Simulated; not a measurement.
# The stack of 1T-BiTeI under Bi2Te3 quintuple layer, shifted by a third of the diagonal under a gate, part 2 of 3

Aim: charge, voltage and capacitance of the stack of 1T-BiTeI under Bi2Te3 quintuple layer, shifted by a third of the diagonal in a field-effect set-up.

Plane-wave DFT, PBE-D3(BJ), built-in PAW.

So far. Step 2 (Relaxing the slab): The lattice constant a goes from 4.409 to 4.366 Å.

**3. Gated layer, added electrons 0, start network**

The slab is cut off from its images along the normal. A charged sheet stands for each gate, the layer takes the opposite charge, and a barrier ahead of the sheet keeps electrons from leaking to it. The uncharged case sets the zero; a dense mesh is needed because few carriers fill a small part of the zone.

The cell differs from the one that the last finished run ended in (c 58.426 → 57.741 Å).

input.yaml reads:

```yaml
crystal:
  lattice:
    - [4.3663297887, 0.0, 0.0]
    - [-2.1831648943, 3.7813525183, 0.0]
    - [0.0, 0.0, 57.741404308]
  atoms:
    - { symbol: I, position: [0.6666666667, 0.3333333333, 0.3784113023] }
    - { symbol: Bi, position: [0.0, 0.0, 0.4143109442] }
    - { symbol: Te, position: [0.3333333333, 0.6666666667, 0.4441985662] }
    - { symbol: Te, position: [0.6666666667, 0.3333333333, 0.4909772212] }
    - { symbol: Bi, position: [0.0, 0.0, 0.5210741211] }
    - { symbol: Te, position: [0.3333333333, 0.6666666667, 0.5562866696] }
    - { symbol: Bi, position: [0.6666666667, 0.3333333333, 0.591612723] }
    - { symbol: Te, position: [0.0, 0.0, 0.6215886977] }
  periodic: [true, true, false]
  symmetry: { detect: true }
kpoints:
  mp_grid: { grid: [30, 30, 1] }
  band_path:
    path: [[0, 0, 0], [0.5, 0, 0], [0.33333333, 0.33333333, 0], [0, 0, 0]]
    npoints: 16
hamiltonian:
  xc: pbe
  dispersion: d3bj
scf:
  occupations: { method: fermi_dirac, width: 0.05 }
  convergence: { dr2_threshold: 1.0e-10 }
output:
  forces: true
  eigenvalues: true
  dos: { projected: true, e_range: [-3, 3], de: 0.01 }
  write_potential: true
  write_density: true
  volumetric_format: npy
  elf: true
external_charges:
  - { charge: 0, barrier: 10, axis: 3, height: 38.891, sigma: 0.25 }
```

Started as:

```console
dft run input.yaml --threads 4 --pin off --max-ram 12288MiB --backend cpu --events-out ev --progress --plain --runs-dir out
```

Numbers of over 12 decimals in the logs are rounded to 6 here.

The program printed:

```text
[...]
Crystal: 8 atoms, lattice volume = 953.347 Å³
Basis set: ecut = 420 eV, 18751 PW (Γ), exchange–correlation on 60×60×800 points (8 copies of the dense FFT grid, shifted against one another)
Bands: 76, of which v1, the nominal top of the filled ones, is band 63 counted from 1 (62 counted from 0)
Symmetry: 6 space group operations
[...]
k-points: 91 of 900 (time reversal used)
[...]
SCF iter   1: F=—  HF=-72627.610179 eV  |F-HF|=—  |Δ(HF+E_count)|=         —  Δρ=8.75e-4  dr2=8.52e-2  ethr=1.77e-3  ⟨swp⟩=19.5  Hψ=49998  notcnv=0  defer=84
[...]
SCF iter  18: F=-72627.608100 eV  HF=-72627.608100 eV  |F-HF|=1.03e-9  |Δ(HF+E_count)|=  2.76e-10  Δρ=1.20e-8  dr2=1.32e-11  ethr=1.00e-12  ⟨swp⟩=8.1  Hψ=32557  notcnv=0
SCF 1 converged in 18 iterations: F = -72627.608100 eV  dr2 = 1.32e-11
[...]
NSCF: frozen V_eff on 49 k-points
WARN: The output density's exchange-correlation potential varies sharply where the density is thin. Do not read a vacuum level from v_tot or v_xc, or from such a field of the output density. On a cell that repeats whose density bears no net charge and no dipole along the vacuum's axis use v_es (v_loc + v_h of the components); under efield.dipole_correction with no amplitude use v_es + v_field, which holds any externa [...]
SCF converged after 18 iterations
Free energy (F): -72627.608100 eV
[...]
Internal energy: -72627.608088 eV  (E = F + TS)
E sigma→0 (E₀):  -72627.608094 eV
Entropy (-TS):   -0.000012 eV (-0.002 meV/atom)
Fermi energy:    -4.730220 eV
[...]
--- Forces (eV/Å), atoms and charges each counted from 1 ---
  atom   1  I      0.00000000     0.00000000     0.00077034
  atom   2  Bi    -0.00000000     0.00000000    -0.00314000
  atom   3  Te     0.00000000     0.00000000     0.00051882
  atom   4  Te     0.00000000    -0.00000000     0.00179440
  atom   5  Bi     0.00000000     0.00000000    -0.00242565
  atom   6  Te    -0.00000000     0.00000000     0.00145900
  atom   7  Bi    -0.00000000     0.00000000    -0.00613900
  atom   8  Te     0.00000000     0.00000000    -0.05646815
  external charge   1     0.00000000     0.00000000     0.06363011
  max |Σ_I F_I| component, the external charges' with the atoms': 1.27e-7 eV/Å
--- Band table (eV; the first three rows and the last of 91) ---
  k-point 0: bands = [... 59 lower, -6.0817, -5.8215, -5.8215, -5.1131, -4.4266, -3.9866, -3.9824, -3.9824, ... 9 higher]
  k-point 1: bands = [... 59 lower, -5.9987, -5.8495, -5.8123, -5.1090, -4.3505, -4.0786, -3.9639, -3.8539, ... 9 higher]
  k-point 2: bands = [... 59 lower, -6.0664, -5.7908, -5.6455, -5.1892, -4.2294, -3.9863, -3.9114, -3.7939, ... 9 higher]
  k-point 90: bands = [... 59 lower, -6.5168, -6.3416, -5.8974, -5.7848, -3.5873, -3.2675, -3.0269, -2.3861, ... 9 higher]
```

Elapsed: 7.5 min, on 4 threads of Arm Neoverse V2, shared host; peak memory 5 GiB; 30 min of CPU time.

Numbers from this step:

```yaml
gap_along_the_path: 0.6813 eV
smallest_direct_gap_along_the_path: 0.6864 eV
gap_the_smaller_of_path_and_mesh: 0.6813 eV
potential_beyond_the_upper_barrier_and_gate_less_the_barrier_from_the_fermi_level: 4.495 eV
```

Running mean over a fixed 2.7 Å (it still follows the layers) of the planar mean; beyond a gate it holds the 10 eV model barrier. Electron's electrostatic potential energy less the Fermi level against z:

| z (Å) | electron's electrostatic potential energy less the Fermi level (eV) |
| --- | --- |
| 5 | 4.97 |
| 6 | 4.97 |
| 7 | 4.97 |
| 8 | 4.97 |
| 9 | 4.97 |
| 10 | 4.97 |
| 11 | 4.97 |
| 12 | 4.97 |
| 13 | 4.97 |
| 14 | 4.97 |
| 15 | 4.97 |
| 16 | 4.97 |
| 17 | 4.97 |
| 18 | 4.96 |
| 19 | 4.89 |
| 20 | 3.81 |
| 21 | 1.65 |
| 22 | -0.689 |
| 23 | -4.46 |
| 24 | -5.48 |
| 25 | -4.22 |
| 26 | -0.207 |
| 27 | 0.634 |
| 28 | -0.152 |
| 29 | -4.13 |
| 30 | -5.56 |
| 31 | -4.22 |
| 32 | -1.22 |
| 33 | -3.44 |
| 34 | -5.55 |
| 35 | -4.72 |
| 36 | -0.663 |
| 37 | 2.26 |
| 38 | 5.57 |
| 39 | 9.86 |
| 40 | 13.5 |
| 41 | 14.5 |
| 42 | 14.5 |
| 43 | 14.5 |
| 44 | 14.5 |
| 45 | 14.5 |
| 46 | 14.5 |
| 47 | 14.5 |
| 48 | 14.5 |
| 49 | 14.5 |
| 50 | 14.5 |
| 51 | 14.5 |
| 52 | 14.5 |
| 53 | 14.5 |

The density of states has structure finer than the step of the table below, so its rows give means over 0.1 eV, whole bins alone (the curve runs from -3 to 2.29 eV). Peaks (eV: height): -2.43: 12.5, -2.19: 12.4, -1.90: 12.9, -1.56: 18.7, -1.20: 14.3, -1.06: 14.2, 1.44: 13.3.

Density of states against energy, zero at the Fermi level of the run, which the smearing sets inside the gap; means over each step:

| energy (eV) | density of states (states/eV a cell) |
| --- | --- |
| -2.9 | 7.08 |
| -2.8 | 6.83 |
| -2.7 | 6.87 |
| -2.6 | 6.71 |
| -2.5 | 6.74 |
| -2.4 | 10.0 |
| -2.3 | 7.71 |
| -2.2 | 7.66 |
| -2.1 | 6.68 |
| -2.0 | 5.63 |
| -1.9 | 9.42 |
| -1.8 | 8.21 |
| -1.7 | 6.66 |
| -1.6 | 10.3 |
| -1.5 | 9.31 |
| -1.4 | 4.72 |
| -1.3 | 8.38 |
| -1.2 | 11.7 |
| -1.1 | 8.01 |
| -1.0 | 8.80 |
| -0.9 | 5.77 |
| -0.8 | 5.25 |
| -0.7 | 2.26 |
| -0.6 | 0.893 |
| -0.5 | 0.383 |
| -0.4 | 0.329 |
| -0.3 | 0 |
| -0.2 | 0 |
| -0.1 | 0 |
| 0.0 | 0 |
| 0.1 | 0 |
| 0.2 | 0 |
| 0.3 | 0.0257 |
| 0.4 | 0.146 |
| 0.5 | 0.330 |
| 0.6 | 0.742 |
| 0.7 | 1.67 |
| 0.8 | 4.58 |
| 0.9 | 3.82 |
| 1.0 | 6.36 |
| 1.1 | 6.87 |
| 1.2 | 9.68 |
| 1.3 | 10.6 |
| 1.4 | 10.8 |
| 1.5 | 7.89 |
| 1.6 | 6.64 |
| 1.7 | 4.61 |
| 1.8 | 4.84 |
| 1.9 | 4.46 |
| 2.0 | 5.24 |
| 2.1 | 8.60 |
| 2.2 | 6.19 |

Projected DOS per atom over height of the atomic layer and energy from the Fermi level. Layers: I Bi Te Te Bi Te Bi Te from below.

Ten even steps from '_' (0.00 states/eV) to '@' (2.56 states/eV), each cell a mean:
```
..%%++......--..
..**--__....::..
..**--..::__::..
..##::==##__++++
..++..==%%__**++
__::__::++__==::
__..__..::__::..
________________
________________
________________
________________
________________
____..::__::__::
::..--**..##__**
--..==##..@@..##
++..++--..++__++
##..##--..==__==
%%__**::::--..==
%%..++::::::..==
@@..++--::--::++
==....==::::--==
++::::==--::--==
```
Columns: height of the atomic layer (Å) from 21.9 to 35.9 (not evenly spaced); rows upwards: energy from the Fermi level (eV) from -2.98 to 2.27.

Electronic bands along the path, in eV, zero at the Fermi level of the run, which the smearing sets inside the gap:

| point | band 60 | band 61 | band 62 | band 63 | band 64 | band 65 | band 66 | band 67 |
| --- | --- | --- | --- | --- | --- | --- | --- | --- |
| Γ | -1.35 | -1.09 | -1.09 | -0.38 | 0.30 | 0.74 | 0.75 | 0.75 |
| halfway | -1.51 | -1.25 | -1.10 | -0.76 | 0.75 | 1.26 | 1.40 | 1.59 |
| M | -1.81 | -1.63 | -1.29 | -1.12 | 0.75 | 1.28 | 1.34 | 1.50 |
| halfway | -1.72 | -1.56 | -1.18 | -1.07 | 1.14 | 1.26 | 1.53 | 2.11 |
| K | -1.79 | -1.61 | -1.17 | -1.05 | 1.14 | 1.46 | 1.70 | 2.34 |
| halfway | -1.30 | -1.22 | -1.08 | -0.82 | 0.96 | 1.38 | 1.40 | 1.62 |
| Γ | -1.35 | -1.09 | -1.09 | -0.38 | 0.30 | 0.74 | 0.75 | 0.75 |

Force by atom:

| atom | x (eV/Å) | y (eV/Å) | z (eV/Å) | size |
| --- | --- | --- | --- | --- |
| I1 | 0.0000 | 0.0000 | 0.0008 | 0.0008 |
| Bi2 | 0.0000 | 0.0000 | -0.0031 | 0.0031 |
| Te3 | 0.0000 | 0.0000 | 0.0005 | 0.0005 |
| Te4 | 0.0000 | 0.0000 | 0.0018 | 0.0018 |
| Bi5 | 0.0000 | 0.0000 | -0.0024 | 0.0024 |
| Te6 | 0.0000 | 0.0000 | 0.0015 | 0.0015 |
| Bi7 | 0.0000 | 0.0000 | -0.0061 | 0.0061 |
| Te8 | 0.0000 | 0.0000 | -0.0565 | 0.0565 |

Electrostatic potential energy in the ca plane at fractional y = 0.333, with atoms of I and Te and Bi within 0.2 Å of it. With pseudopotentials it is smooth inside the atoms' cores, unlike the true potential.

Values in eV, 7 rows by 16 columns, each cell a mean:
```
  0   0   0  -1  -9 -13  -4  -3  -3  -2  -4 -15  -9  -4  -2  -2
  0   0   0  -2 -16 -14  -7  -2  -1  -1 -10  -7 -14  -3  -1  -2
  0   0   0  -2 -15 -10  -9  -2  -1  -1 -12  -2 -13  -3  -1  -2
  0   0   0  -1 -14 -18  -5  -3  -2  -2  -6 -17 -12  -3  -2  -2
  0   0   0   0  -2  -4  -4  -6  -4  -3  -2  -5  -5  -6  -4  -4
  0   0   0   0   0  -1  -6  -9  -7  -5  -1  -2  -5  -9  -5  -7
  0   0   0   0  -1  -2  -5  -7  -5  -4  -2  -3  -5  -7  -4  -5
```
Columns run along c (16.0 Å, from fractional 0.29 to 0.57 of the cell; values clipped at the 3rd and 97th percentile), rows up along a (4.4 Å). Atoms in or near the plane, at fractional coordinates: I at (0.38, 0.67), Te at (0.49, 0.67).

Valence density in the ca plane at fractional y = 0.333, with atoms of I and Te and Bi within 0.2 Å of it. It is the smooth field of the valence electrons, not physical close to the nuclei.

Ten steps, logarithmic in the rise over the least value, from '0' (0 e/Å³) to '9' (16 e/Å³), each cell a mean:
```
00000000000000000122221111111110001122221110
00000000000000001244432100000000001245432100
00000000000000012468753100000000012478742100
00000000000000012489963210000000012589963100
00000000000000012479963100000000012489852100
00000000000000002356642100000000012356532100
00000000000000001233321100000000001223321110
00000000000000000111111111111111000111111111
00000000000000000000000111112211100000111111
00000000000000000000000112222221100000011121
00000000000000000000000112222221100000011111
00000000000000000011111111111111100011111111
```
Columns run along c (16.0 Å, from fractional 0.26 to 0.53 of the cell), rows up along a (4.4 Å). Atoms in or near the plane, at fractional coordinates: I at (0.38, 0.67), Te at (0.49, 0.67).

ELF in the ca plane at fractional y = 0.333, with atoms of I and Te and Bi within 0.2 Å of it. It is the smooth field of the valence electrons, not physical close to the nuclei.

Values, 7 rows by 16 columns, each cell a mean:
```
0.00 0.00 0.06 0.46 0.73 0.68 0.36 0.16 0.30 0.21 0.39 0.58 0.55 0.22 0.18 0.33
0.00 0.01 0.12 0.62 0.59 0.43 0.54 0.07 0.05 0.08 0.58 0.21 0.43 0.26 0.04 0.10
0.00 0.01 0.13 0.64 0.53 0.37 0.57 0.06 0.03 0.08 0.60 0.11 0.38 0.27 0.03 0.09
0.00 0.00 0.09 0.54 0.70 0.62 0.44 0.10 0.19 0.14 0.48 0.48 0.54 0.22 0.12 0.22
0.00 0.00 0.02 0.23 0.58 0.55 0.24 0.28 0.50 0.44 0.21 0.51 0.42 0.26 0.32 0.54
0.00 0.00 0.00 0.02 0.07 0.10 0.24 0.38 0.62 0.63 0.14 0.11 0.23 0.33 0.43 0.65
0.00 0.00 0.01 0.11 0.37 0.35 0.22 0.34 0.58 0.55 0.15 0.35 0.32 0.30 0.38 0.62
```
Columns run along c (16.0 Å, from fractional 0.29 to 0.57 of the cell), rows up along a (4.4 Å). Atoms in or near the plane, at fractional coordinates: I at (0.38, 0.67), Te at (0.49, 0.67).

The gap, the smaller of path and mesh, is 0.681 eV.

**4. Gated layer, added electrons 0.5×10¹³ per cm², start atoms**

Edit input.yaml of step 3 so:

```diff
@@ -16,7 +16,5 @@
   symmetry: { detect: true }
+total_charge: -0.008255
 kpoints:
   mp_grid: { grid: [30, 30, 1] }
-  band_path:
-    path: [[0, 0, 0], [0.5, 0, 0], [0.33333333, 0.33333333, 0], [0, 0, 0]]
-    npoints: 16
 hamiltonian:
@@ -30,3 +28,2 @@
   eigenvalues: true
-  dos: { projected: true, e_range: [-3, 3], de: 0.01 }
   write_potential: true
@@ -34,4 +31,4 @@
   volumetric_format: npy
-  elf: true
 external_charges:
   - { charge: 0, barrier: 10, axis: 3, height: 38.891, sigma: 0.25 }
+  - { charge: 0.008255, axis: 3, height: 40.391, sigma: 0.42 }
```

The program printed:

```text
[...]
Crystal: 8 atoms, lattice volume = 953.347 Å³
Basis set: ecut = 420 eV, 18751 PW (Γ), exchange–correlation on 60×60×800 points (8 copies of the dense FFT grid, shifted against one another)
Bands: 76, of which v1, the nominal top of the filled ones, is band 63 counted from 1 (62 counted from 0)
Symmetry: 6 space group operations
[...]
k-points: 91 of 900 (time reversal used)
[...]
SCF iter  21: F=-72627.641686 eV  HF=-72627.641686 eV  |F-HF|=1.79e-9  |Δ(HF+E_count)|=  2.91e-11  Δρ=3.81e-8  dr2=4.40e-11  ethr=1.00e-12  ⟨swp⟩=28.3  Hψ=61346  notcnv=0
SCF 1 converged in 21 iterations: F = -72627.641686 eV  dr2 = 4.40e-11
[...]
SCF converged after 21 iterations
Free energy (F): -72627.641686 eV
[...]
Internal energy: -72627.640651 eV  (E = F + TS)
E sigma→0 (E₀):  -72627.641169 eV
Entropy (-TS):   -0.001034 eV (-0.129 meV/atom)
Fermi energy:    -4.232619 eV
[...]
--- Forces (eV/Å), atoms and charges each counted from 1 ---
  atom   1  I     -0.00000000     0.00000000     0.00212848
  atom   2  Bi    -0.00000000     0.00000000    -0.00452513
  atom   3  Te     0.00000000     0.00000000     0.00098544
  atom   4  Te     0.00000000     0.00000000     0.00889637
  atom   5  Bi     0.00000000    -0.00000000    -0.01186935
  atom   6  Te    -0.00000000     0.00000000     0.01304585
  atom   7  Bi    -0.00000000     0.00000000    -0.01558599
  atom   8  Te     0.00000000     0.00000000    -0.05866063
  external charge   1     0.00000000     0.00000000     0.06595754
  external charge   2     0.00000000     0.00000000    -0.00037261
  max |Σ_I F_I| component, the external charges' with the atoms': 3.28e-8 eV/Å
--- Band table (eV; the first three rows and the last of 91) ---
  k-point 0: bands = [... 59 lower, -5.9429, -5.6715, -5.6715, -4.9598, -4.2754, -3.8320, -3.8319, -3.8319, ... 9 higher]
  k-point 1: bands = [... 59 lower, -5.8526, -5.7024, -5.6623, -4.9557, -4.1997, -3.9263, -3.8134, -3.7013, ... 9 higher]
  k-point 2: bands = [... 59 lower, -5.9171, -5.6408, -5.4990, -5.0359, -4.0789, -3.8351, -3.7609, -3.6405, ... 9 higher]
  k-point 90: bands = [... 59 lower, -6.3645, -6.1907, -5.7486, -5.6352, -3.4393, -3.1165, -2.8791, -2.2348, ... 9 higher]
```

It took 6.9 min on 4 threads; peak memory 4.6 GiB.

This step gave:

```
energy at zero smearing                                                             : -72627.6412 eV
potential beyond the upper barrier and gate, less the barrier, from the Fermi level : 3.842 eV
```

Force by atom:

| atom | x (eV/Å) | y (eV/Å) | z (eV/Å) | size |
| --- | --- | --- | --- | --- |
| I1 | 0.0000 | 0.0000 | 0.0021 | 0.0021 |
| Bi2 | 0.0000 | 0.0000 | -0.0045 | 0.0045 |
| Te3 | 0.0000 | 0.0000 | 0.0010 | 0.0010 |
| Te4 | 0.0000 | 0.0000 | 0.0089 | 0.0089 |
| Bi5 | 0.0000 | 0.0000 | -0.0119 | 0.0119 |
| Te6 | 0.0000 | 0.0000 | 0.0130 | 0.0130 |
| Bi7 | 0.0000 | 0.0000 | -0.0156 | 0.0156 |
| Te8 | 0.0000 | 0.0000 | -0.0587 | 0.0587 |

Against the uncharged case this takes +0.65 V.

**5. Gated layer, added electrons -0.5×10¹³ per cm², start atoms**

Edit input.yaml of step 4 so:

```diff
@@ -16,3 +16,3 @@
   symmetry: { detect: true }
-total_charge: -0.008255
+total_charge: 0.008255
 kpoints:
@@ -33,2 +33,2 @@
   - { charge: 0, barrier: 10, axis: 3, height: 38.891, sigma: 0.25 }
-  - { charge: 0.008255, axis: 3, height: 40.391, sigma: 0.42 }
+  - { charge: -0.008255, axis: 3, height: 40.391, sigma: 0.42 }
```

The program printed:

```text
[...]
Crystal: 8 atoms, lattice volume = 953.347 Å³
Basis set: ecut = 420 eV, 18751 PW (Γ), exchange–correlation on 60×60×800 points (8 copies of the dense FFT grid, shifted against one another)
Bands: 76, of which v1, the nominal top of the filled ones, is band 63 counted from 1 (62 counted from 0)
Symmetry: 6 space group operations
[...]
k-points: 91 of 900 (time reversal used)
[...]
--- Band table (eV; the first three rows and the last of 91) ---
  k-point 0: bands = [... 59 lower, -6.2148, -5.9674, -5.9674, -5.2690, -4.5749, -4.1466, -4.1298, -4.1298, ... 9 higher]
  k-point 1: bands = [... 59 lower, -6.1400, -5.9924, -5.9582, -5.2652, -4.4975, -4.2322, -4.1114, -4.0075, ... 9 higher]
  k-point 2: bands = [... 59 lower, -6.2161, -5.9367, -5.7877, -5.3452, -4.3767, -4.1357, -4.0589, -3.9507, ... 9 higher]
  k-point 90: bands = [... 59 lower, -6.6729, -6.4923, -6.0436, -5.9332, -3.7332, -3.4187, -3.1719, -2.5409, ... 9 higher]
[key lines of the parts left out:]
SCF converged after 20 iterations
Free energy (F): -72627.567505 eV
Fermi energy:    -5.215896 eV
```

Run time: 6.7 min. Hardware: 4 threads; peak memory 4.6 GiB; 27 min of CPU time.

Against the uncharged case this takes -0.65 V.

**6. Gated layer, added electrons 2×10¹³ per cm², start atoms**

Edit input.yaml of step 5 so:

```diff
@@ -16,3 +16,3 @@
   symmetry: { detect: true }
-total_charge: 0.008255
+total_charge: -0.033021
 kpoints:
@@ -33,2 +33,2 @@
   - { charge: 0, barrier: 10, axis: 3, height: 38.891, sigma: 0.25 }
-  - { charge: -0.008255, axis: 3, height: 40.391, sigma: 0.42 }
+  - { charge: 0.033021, axis: 3, height: 40.391, sigma: 0.42 }
```

The program printed:

```text
[...]
Crystal: 8 atoms, lattice volume = 953.347 Å³
Basis set: ecut = 420 eV, 18751 PW (Γ), exchange–correlation on 60×60×800 points (8 copies of the dense FFT grid, shifted against one another)
Bands: 76, of which v1, the nominal top of the filled ones, is band 63 counted from 1 (62 counted from 0)
Symmetry: 6 space group operations
[...]
k-points: 91 of 900 (time reversal used)
[...]
--- Band table (eV; the first three rows and the last of 91) ---
  k-point 0: bands = [... 59 lower, -5.5278, -5.2238, -5.2238, -4.5029, -3.8246, -3.3826, -3.3826, -3.3716, ... 9 higher]
  k-point 1: bands = [... 59 lower, -5.4166, -5.2616, -5.2145, -4.4985, -3.7503, -3.4722, -3.3641, -3.2464, ... 9 higher]
  k-point 2: bands = [... 59 lower, -5.4719, -5.1930, -5.0607, -4.5789, -3.6299, -3.3844, -3.3117, -3.1833, ... 9 higher]
  k-point 90: bands = [... 59 lower, -5.9109, -5.7405, -5.3045, -5.1890, -2.9975, -2.6666, -2.4384, -1.7838, ... 9 higher]
[key lines of the parts left out:]
SCF converged after 18 iterations
Free energy (F): -72627.725065 eV
Fermi energy:    -3.661395 eV
```

Elapsed: 6.2 min, on 4 threads; peak memory 4.6 GiB.

Against the uncharged case this takes +1.69 V.

**7. Gated layer, added electrons -2×10¹³ per cm², start atoms**

Edit input.yaml of step 6 so:

```diff
@@ -16,3 +16,3 @@
   symmetry: { detect: true }
-total_charge: -0.033021
+total_charge: 0.033021
 kpoints:
@@ -33,2 +33,2 @@
   - { charge: 0, barrier: 10, axis: 3, height: 38.891, sigma: 0.25 }
-  - { charge: 0.033021, axis: 3, height: 40.391, sigma: 0.42 }
+  - { charge: -0.033021, axis: 3, height: 40.391, sigma: 0.42 }
```

The program printed:

```text
[...]
Crystal: 8 atoms, lattice volume = 953.347 Å³
Basis set: ecut = 420 eV, 18751 PW (Γ), exchange–correlation on 60×60×800 points (8 copies of the dense FFT grid, shifted against one another)
Bands: 76, of which v1, the nominal top of the filled ones, is band 63 counted from 1 (62 counted from 0)
Symmetry: 6 space group operations
[...]
k-points: 91 of 900 (time reversal used)
[...]
--- Band table (eV; the first three rows and the last of 91) ---
  k-point 0: bands = [... 59 lower, -6.6172, -6.4079, -6.4079, -5.7385, -5.0232, -4.6268, -4.5762, -4.5762, ... 9 higher]
  k-point 1: bands = [... 59 lower, -6.5682, -6.4212, -6.3987, -5.7354, -4.9423, -4.6968, -4.5578, -4.4680, ... 9 higher]
  k-point 2: bands = [... 59 lower, -6.6656, -6.3775, -6.2160, -5.8147, -4.8229, -4.5884, -4.5055, -4.4204, ... 9 higher]
  k-point 90: bands = [... 59 lower, -7.1434, -6.9461, -6.4850, -6.3802, -4.1743, -3.8753, -3.6108, -3.0067, ... 9 higher]
[key lines of the parts left out:]
SCF converged after 18 iterations
Free energy (F): -72627.428186 eV
Fermi energy:    -5.784904 eV
```

The job ended after 6.3 min (4 threads; peak memory 4.6 GiB; 25 min of CPU time).

Against the uncharged case this takes -1.70 V.

[end of part 2 of 3]

[Logs are printed without paths, hosts, clocks, repeated set-up lines and the standing remarks that a program may print on its own settings, such as how far it seeks lower states.]

[Hosts, paths, dates, database ids (printed as entryN), source tags and the programs' standing remarks are cut or masked in the printed files.]

[Maps of the electrostatic potential energy from the program leave out the sawtooth potential of an applied field or a dipole correction, so their vacuum need not be flat; planar profiles and work functions include it.]

[The density of states shown here was stored with 400 of the rows of the run's finer table, so its peaks can read low, often by over a quarter, or be missed, and its means over a window can be off by a tenth or more.]
